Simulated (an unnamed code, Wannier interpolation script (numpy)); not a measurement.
## 1T TiI2 monolayer: intrinsic Hall effects

How large a transverse current does the Berry curvature of 1T TiI2 monolayer drive, and how does it follow the filling?

Method: PBE, plane waves, spinors with spin–orbit coupling; Wannier interpolation on the unnamed code's states.

Most raw output is cut from this account.

## 1. Starting point

The cell holds 3 atoms: 1 Ti and 2 I. Cell: a = 4.102 Å, b = 4.102 Å, c = 16.450 Å, α = 90.0°, β = 90.0°, γ = 120.0°. own sheet built from covalent radii, 13 A of vacuum; start for a relaxation. Vacuum lies along c.

As a file:

```cif
data_structure
_symmetry_space_group_name_H-M 'P 1'
_symmetry_Int_Tables_number 1
_cell_length_a 4.1023
_cell_length_b 4.1023
_cell_length_c 16.4500
_cell_angle_alpha 90.000
_cell_angle_beta 90.000
_cell_angle_gamma 120.000
_cell_volume 239.74
loop_
_atom_site_label
_atom_site_type_symbol
_atom_site_fract_x
_atom_site_fract_y
_atom_site_fract_z
_atom_site_occupancy
Ti1 Ti 0.00000 0.00000 0.50000 1
I2 I 0.33333 0.66667 0.60488 1
I3 I 0.66667 0.33333 0.39512 1
```

 

## 2. Coarse relaxation

The built sheet is only a guess, so atoms and in-plane cell are relaxed first, cheaply: no spin–orbit coupling and a coarse mesh. The height of the cell is held.

input.yaml

```yaml
crystal:
  lattice:
    - [4.10228, 0.0, 0.0]
    - [-2.05114, 3.552679, 0.0]
    - [0.0, 0.0, 16.45]
  atoms:
    - { symbol: Ti, position: [0.0, 0.0, 0.5], spin: 1.0 }
    - { symbol: I, position: [0.33333333, 0.66666667, 0.60487873] }
    - { symbol: I, position: [0.66666667, 0.33333333, 0.39512127] }
magnetization:
  spin_polarized: true
kpoints:
  mp_grid: { grid: [5, 5, 1] }
scf:
  occupations: { method: fermi_dirac, width: 0.05 }
  max_iter: 100
hamiltonian:
  xc: pbe
relax:
  adjacent_minimum: "off"
  f_tol: 0.05
  max_steps: 40
  cell: { fix: [c, alpha, beta] }
```

On the command line:

```console
> dft run input.yaml --threads 4 --pin off --max-ram 10240MiB --backend cpu --events-out ev --progress --plain --runs-dir out
```

It took 7 s on 4 threads of Arm Neoverse V2, shared host; peak memory 0.57 GiB.

Relaxation path:

```
step  energy less that of the first step (eV)  largest force component (eV/Å)  pressure (GPa)  volume (Å³)
   1                                   0.0000                          0.2255           -0.49       239.74
   2                                  -0.0098                          0.1182            0.13       238.00
   3                                  -0.0132                          0.0016           -0.05       237.01
   4                                  -0.0136                          0.0053           -0.03       235.85
  5*                                  -0.0134                          0.0053           -0.03       235.85
```

Relaxation steps marked * repeat the geometry before them on a plane-wave basis chosen anew for their cell, so energy and pressure can jump there.

Forces are held to the 12 operations that the run works with; a distortion that breaks them can't arise in this run.

```
cell as run  before  after  change
      a (Å)   4.102  4.069  -0.8 %
      b (Å)   4.102  4.069  -0.8 %
```

The atoms that moved most (Å, along periodic axes as changes of fractional coordinates times the final cell, across vacuum about the mean position):

```
atom     dx     dy      dz  length
  I3  0.000  0.000   0.030   0.030
  I2  0.000  0.000  -0.030   0.030
```

The relaxed structure:

```xyz
3
Lattice="4.0688 0.0000 0.0000 -2.0344 3.5237 0.0000 0.0000 0.0000 16.4500" Properties=species:S:1:pos:R:3
Ti    0.0000    0.0000    8.2250
I     0.0000    2.3491    9.9204
I     2.0344    1.1746    6.5296
```

## 3. Relaxation

A finer mesh and a tighter force limit carry the relaxation on; a new start also renews the basis for the changed cell.

input.yaml, the sections that differ from step 2:

```yaml
crystal:
  lattice:
    - [4.0688051089, 0.0, 0.0]
    - [-2.0344025545, 3.5236885874, 0.0]
    - [0.0, 0.0, 16.45]
  atoms:
    - { symbol: Ti, position: [0.0, 0.0, 0.5], spin: 1.0 }
    - { symbol: I, position: [0.3333333333, 0.6666666667, 0.6030626183] }
    - { symbol: I, position: [0.6666666667, 0.3333333333, 0.3969373817] }
kpoints:
  mp_grid: { grid: [7, 7, 1] }
relax:
  adjacent_minimum: "off"
  f_tol: 0.01
  max_steps: 60
  cell: { fix: [c, alpha, beta] }
# magnetization, scf, hamiltonian: as in step 2
```

It took 5.9 s on 4 threads; peak memory 0.6 GiB; 21 s of CPU time.

Little changed from the start: no atom moved by 0.005 Å and no cell edge by 0.1 %.

The relaxations use PAW potentials, the runs below norm-conserving ones.

## 4. SCF on spinors

Anomalous and spin Hall currents need spin–orbit coupling here, so the states are spinors from the start. The run fixes the density and the energy scale for the windows of the Wannier step. With the coupling on, the direction of the moments lowers the symmetry and decides which components may be finite. A path through the zone is solved too, as a test for the model.

Starting order: parallel moments, majority spin along (0.00, 0.00, 1.00).

input.yaml

```yaml
crystal:
  lattice:
    - [4.0660226573, 0.0, 0.0]
    - [-2.0330113287, 3.5212789136, 0.0]
    - [0.0, 0.0, 16.45]
  atoms:
    - { symbol: Ti, position: [0.0, 0.0, 0.5], spin: 1.0, spin_axis: [0.0, 0.0, 1.0] }
    - { symbol: I, position: [0.3333333333, 0.6666666667, 0.6028735468] }
    - { symbol: I, position: [0.6666666667, 0.3333333333, 0.3971264532] }
kpoints:
  mp_grid: { grid: [6, 6, 1] }
  band_path:
    path:
      - [0.0, 0.0, 0.0]
      - [0.5, 0.0, 0.0]
      - [0.3333333333, 0.3333333333, 0.0]
      - [0.0, 0.0, 0.0]
    npoints: 15
scf:
  occupations: { method: fermi_dirac, width: 0.05 }
  n_extra_bands: 12
  max_iter: 120
hamiltonian:
  xc: pbe
  pseudopotentials: { kind: nc_fr }
magnetization:
  noncollinear: true
  spin_orbit: true
basis:
  ecutwfc: 910.0
output:
  write_bands: true
  eigenvalues: true
checkpoint:
  write: ck
```

It took 73 s on 4 threads; peak memory 2.3 GiB; 4.8 min of CPU time.

Read from the output:

```yaml
fermi_energy: 0.7758 eV
magnetization: 2.000 μB
```

Spin moment about the atom, smooth weight 0.5 Å wide by atom:

```
atom  x (μB)  y (μB)  z (μB)  size
 Ti1    0.00    0.00    1.41  1.41
  I2    0.00    0.00    0.00  0.00
  I3    0.00    0.00    0.00  0.00
```

The run ends ferromagnetic, in the typed pattern.

The cutoff lies under the one recommended for these potentials, to save time; total energies need not be converged at it.

## 5. Topological invariants

The run restarts from the converged density, follows the filled states over planes of the zone, and reads parities where the symmetry of the state allows it.

input.yaml, the sections that differ from step 4:

```yaml
kpoints:
  mp_grid: { grid: [6, 6, 1] }
checkpoint:
  read: ck
output:
  topological_invariants: true
# crystal, scf, hamiltonian, magnetization, basis: as in step 4
```

Wall time 69 s (4 threads); peak memory 2.3 GiB; 4.3 min of CPU time.

Planes of the zone:

```
normal   place                         result
    b3  centre  bands touch or are unresolved
```

The lowest 26 bands and the next ones touch, or come too close for this mesh to tell, so no index of the whole zone is read.

## 6. Wannier functions

Hall sums need up to millions of k-points, far too many to solve directly. Wannier functions carry the Hamiltonian from a coarse mesh to any point. States in the frozen window are kept exactly on the mesh, and the wide outer window gives the s and p orbitals states to project on.

Trial orbitals: Ti 4s, Ti 3d, I 5s and I 5p (28 spinor functions). The windows are counted from the Fermi energy of the run before: outer to 10.0 eV above it, frozen to 2.2 eV.

input.yaml, the sections that differ from step 5:

```yaml
checkpoint:
  read: ck
  post_process_only: true
output:
  wannier:
    kmesh: [4, 4, 1]
    projections:
      - { species: Ti, l: s, shell: 4 }
      - { species: Ti, l: d, shell: 3 }
      - { species: I, l: s, shell: 5 }
      - { species: I, l: p, shell: 5 }
    seedname: w
    disentanglement:
      window: [-13.89, 10.78]
      frozen_window: [-13.89, 2.97]
      conv_tol: 1.0e-07
      mix: 1.0
    minimise: true
    conv_tol: 1.0e-05
    max_iter: 1500
    write_tb: true
    ahc: { kmesh: [12, 12, 1], sigma_tolerance_s_per_cm: 10.0 }
# crystal, kpoints, scf, hamiltonian, magnetization, basis: as in step 5
```

Wall time 1.8 min (4 threads); peak memory 2.7 GiB; 7.2 min of CPU time.

Read from the output:

```yaml
gauge_invariant_spread: 41.03 Å²
total_spread: 48.15 Å²
line_searches_of_the_spread: 54
subspace_iterations: 26
mean_miss_of_frozen_states_between_mesh_points: 0.008482 eV
```

w.ahc.toml

```text
mesh = [12, 12, 1]
sigma_tolerance_s_per_cm = 10.0
# the errors of sigma are of its sum over the zone: they say nothing of the Wannier model that is summed
dis_n_iter = 26
dis_converged = true
minimise_n_iter = 54
minimise_converged = true
minimise_end = "settled"
b_vectors_match_mmn = true
fermi_source = "both-meshes"

[[fermi]]
fermi_ev = 0.7744
sigma_source = "wannier-interpolation"
sigma_s_per_cm = [0.0132, 0.0108, 229.6841]

[fermi.scan]
fermi_ev = 0.7744
bz_sum = "stratified"
sigma_s_per_cm = [0.0132, 0.0108, 229.6841]
sigma_error_s_per_cm = [0.0639, 0.0627, 7.0841]
stratified_sigma_s_per_cm = [0.0132, 0.0108, 229.6841]
stratified_standard_error_s_per_cm = [0.0639, 0.0627, 7.0841]
near_crossing_error_s_per_cm = 9.6250
filled_states_min_max = [17, 19]
cells_refined = 5

[fermi.scan.terms_ang2]
omega_bar = [-0.0001, 0.0000, 0.0178]
d_a = [0.0000, -0.0001, -0.0100]
d_d = [0.0000, 0.0000, -2.2302]
```

The run warns that some states missed the solver's threshold; the test on the path below shows whether that reached the model.

## 7. Sums over the zone

The Berry curvature peaks sharply where spin–orbit coupling splits states near the Fermi energy, so the sum is repeated on finer meshes, and a temperature smooths the occupation step.

A script picks the subspace from the projections, lowers the spread by a short descent, and takes spin and orbital operators from the orthonormalised projections. Pairs of states closer than 0.02 eV are damped in the spin and orbital sums (the key broadening serves the optics alone). Meshes are rounded to multiples of the Wannier mesh, and the results are averaged over the point group, which imposes its zeros and equalities. The tops of the windows are set anew from the energies on the Wannier mesh. The cell holds 16.4 Å along the normal, vacuum included. Logs give S/cm of that cell; tables and results give the sheet's conductance, and components with a current or field along the normal have no meaning. The axis is that of the majority spin, which the programs print as a positive magnetization.

berry.in

```
seed = w
model = projections
fermi_energy = 0.77582
temperature = 100
threads = 4
electrons = 18
moments = 0.000 0.000 1.407  0.000 0.000 0.003  0.000 0.000 0.003
meshes = 48 48 1  100 100 1  148 148 1
reduce_mesh = true
outer_window = -13.89 10.73
frozen_window = -13.89 3.22
subspace_iterations = 15
spread_steps = 150
start = atomic
broadening = 0.05
plane = -0.5 -0.5 -0.0  1 0 0  0 1 0
plane_points = 61
node_window = 0.2
node_mesh = 14
tight_binding_limit = true
bands_file = bands.tsv
path = 0 0 0  0.5 0 -0  0.33333333 0.33333333 0  0 0 0
check_window = 1.5
```

On the command line:

```console
> python berry.py berry.in
```

Wall time 7.3 s (4 threads); peak memory 0.13 GiB; 15 s of CPU time.

The model follows the run's bands within 1.5 eV of the Fermi energy to 13 meV r.m.s. and 68 meV at worst, inside the 50 and 400 meV that were set as limits.

Wannier model against the run's bands. Electronic bands along the path, in eV, zero at the Fermi level of the self-consistent run; # counts the bands kept:

```
          point    #11    #12    #13    #14    #15   #16   #17   #18
              Γ  -2.00  -1.99  -0.59  -0.59  -0.39  1.15  1.18  1.18
0.53 of the way  -2.85  -2.78  -0.81  -0.11   0.07  0.76  1.12  1.32
              M  -3.31  -3.26  -1.00   0.06   0.19  0.46  1.41  1.69
0.47 of the way  -3.56  -3.50  -0.62   0.04   0.11  0.90  1.24  1.62
              K  -3.68  -3.58  -0.20  -0.08  -0.02  1.32  1.36  1.49
0.53 of the way  -2.95  -2.89  -0.49  -0.34   0.11  1.12  1.20  1.22
              Γ  -2.00  -1.99  -0.59  -0.59  -0.39  1.15  1.18  1.18
```

The same for DFT:

```
point    #11    #12    #13    #14    #15   #16   #17   #18
    Γ  -2.00  -1.99  -0.59  -0.59  -0.39  1.15  1.18  1.18
    M  -3.31  -3.26  -1.00   0.06   0.19  0.46  1.41  1.69
    K  -3.68  -3.60  -0.20  -0.07  -0.01  1.30  1.33  1.46
    Γ  -2.00  -1.99  -0.59  -0.59  -0.39  1.15  1.18  1.18
```

On the meshes from coarse to fine the Hall conductance at 100 K reads 1.153, 1.156 and 1.156 e²/h. The last step changes it by under 1 %, so at the Fermi energy the sum has settled for this model.

On the meshes from coarse to fine the spin Hall component z:xy at 100 K reads -0.518, -0.523 and -0.523 (hbar/e) e²/h. The last step changes it by under 1 %, so at the Fermi energy the sum has settled for this model.

T = 100 K, mesh [148, 148, 1]. Anomalous Hall conductivity, xy against shift of the Fermi energy, zero at the neutral filling:

shift of the Fermi energy (eV), anomalous Hall conductivity, xy (e²/h) and a bar from the least value:
```
    -1.50       0.00 ##############
    -1.40       0.00 ##############
    -1.30       0.00 ##############
    -1.20       0.00 ##############
    -1.10       0.00 ##############
    -1.00       0.00 ##############
    -0.90       0.01 ##############
    -0.80       0.01 ##############
    -0.65       0.02 ##############
    -0.55      -0.84 ##
    -0.45       0.19 ################
    -0.35       0.27 ##################
    -0.25       0.10 ###############
    -0.15      -0.07 #############
    -0.05       0.32 ##################
     0.00       1.16 ##############################
     0.05       0.95 ###########################
     0.15       0.09 ###############
     0.25       0.00 ##############
     0.35       0.00 ##############
     0.45       0.00 ##############
     0.55       0.00 ##############
     0.65       0.00 ##############
     0.80       0.00 ##############
     0.90       0.00 ##############
     1.00       0.03 ##############
     1.10      -0.43 ########
     1.20      -0.88 #
     1.30      -0.97 
     1.40      -0.62 #####
     1.50      -0.19 ###########
```

T = 100 K, mesh [148, 148, 1]. The anomalous Nernst conductivity, xy by shift of the Fermi energy, zero at the neutral filling:

```
shift of the Fermi energy (eV)  anomalous Nernst conductivity, xy (nA/K)
                         -1.50                                         0
                         -1.40                                         0
                         -1.35                                         0
                         -1.25                                         0
                         -1.20                                         0
                         -1.10                                         0
                         -1.00                                    -0.005
                         -0.95                                    -0.005
                         -0.85                                    -0.007
                         -0.75                                    -0.007
                         -0.70                                    -0.007
                         -0.60                                     0.729
                         -0.55                                      1.19
                         -0.45                                    -0.324
                         -0.35                                     0.102
                         -0.30                                     0.153
                         -0.20                                     0.178
                         -0.10                                    -0.285
                         -0.05                                     -1.16
                          0.00                                     -1.03
                          0.05                                      1.23
                          0.10                                     0.785
                          0.20                                     0.021
                          0.30                                         0
                          0.35                                         0
                          0.45                                     0.002
                          0.55                                     0.002
                          0.60                                     0.002
                          0.70                                     0.002
                          0.75                                     0.002
                          0.85                                    -0.002
                          0.95                                    -0.025
                          1.00                                    -0.048
                          1.10                                     0.466
                          1.20                                    -0.888
                          1.25                                      1.05
                          1.35                                      1.20
                          1.40                                     -2.17
                          1.50                                     0.298
```

(Part 1 of 2 ends here.)

[Logs and program files are shortened in this print: banners, set-up blocks, solver, clock and traceback lines can be left out without a mark of their own.]

[Logs are printed without paths, hosts, clocks, repeated set-up lines and the standing remarks that a program may print on its own settings, such as how far it seeks lower states.]

[Hosts, paths, dates, database ids (printed as entryN), source tags and the programs' standing remarks are cut or masked in the printed files.]

[Where a cell is said to come from a database of computed structures, the database is the Materials Project.]

[Lattice constants of own cells that a recipe calls measured were typed without a cited source.]
